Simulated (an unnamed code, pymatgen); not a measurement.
# Indexing a powder pattern

The list is the powder pattern of one crystalline phase, taken with neutrons of λ = 1.594 Å. It contains Zr, P and N. Its calculated density is 6.26 g/cm³.

Calculated pattern (pymatgen): kinematic powder neutron diffraction, constant wavelength, bound coherent scattering lengths of natural elements, Lorentz factor 1/(sin² θ cos θ), nuclear scattering alone, no thermal factor. Listed are lines of intensity 2 or more between 5° and 95°, the first 20.

```tsv
2θ (°)	I
14.947	15.8
31.679	14.1
35.197	58.5
39.206	96.7
44.302	18.6
50.242	100.0
56.426	94.3
56.873	11.8
58.722	7.6
62.700	23.8
64.117	2.6
66.170	4.0
68.273	19.6
70.859	37.5
71.962	5.5
74.414	8.4
78.898	52.3
80.453	2.2
81.134	3.6
84.289	7.1
```

Q: What are the crystal system, the lattice parameters and the possible space groups?

A cell with hexagonal axes accounts for every line: 1/d² = 4(h² + hk + k²)/(3a²) + l²/c². Least squares over the listed lines gives 4/(3a²) = 0.117280 and 1/c² = 0.006658 Å⁻².

```
2θ (°)  1/d² obs     hkl  1/d² calc
14.947   0.02663     002    0.02663
31.679   0.11728     100    0.11728
35.197   0.14391     102    0.14391
39.206   0.17720     103    0.17720
44.302   0.22381     104    0.22381
50.242   0.28373     105    0.28373
56.426   0.35184     110    0.35184
56.873   0.35697     106    0.35697
58.722   0.37847     112    0.37847
62.700   0.42612     008    0.42612
64.117   0.44353     107    0.44353
66.170   0.46912     200    0.46912
68.273   0.49575     202    0.49575
70.859   0.52904     203    0.52904
71.962   0.54341     108    0.54340
74.414   0.57565     204    0.57565
78.898   0.63557     205    0.63557
80.453   0.65659     109    0.65659
81.134   0.66582  0 0 10    0.66582
84.289   0.70881     206    0.70881
```

Cell: a = 3.3718 Å, c = 12.2553 Å; volume 120.7 Å³.

In the true structure no condition holds for general hkl: the lattice is primitive. Further conditions: hhl: l=2n (conditions on zones mark glide planes, those on rows screw axes). Absences alone leave P31c, P-31c, P6_3mc, P-62c and P6_3/mmc; intensities must choose among them.

The cell's mass is ρV/1.6605 = 455 u, which 2 × Zr2PN (227.43 u each) matches.

Structure used (Zr2PN, P6_3/mmc (no. 194)):

```
site  atom    x    y       z
  4f    Zr  1/3  2/3  0.1347
  2a     P    0    0       0
  2d     N  1/3  2/3     3/4
```

The structure is made up (other elements in a known structure type) and was relaxed with DFT (PBEsol) in that symmetry; it need not be stable.

What the underlying runs cost (Zr2PN), all on 4 threads of Arm Neoverse V2, shared host:

| program | run | level | atoms | k-mesh | cutoff | wall time |
| --- | --- | --- | --- | --- | --- | --- |
| pymatgen | neutron powder pattern | – | – | – | – | 1.4 s |
| unnamed code | cell relaxation | PBEsol | 8 | 9×9×3 | 420 eV | 17 s |

[Logs are printed without paths, hosts, clocks, repeated set-up lines and the standing remarks that a program may print on its own settings, such as how far it seeks lower states.]

[A formula made up here can match a known compound.]
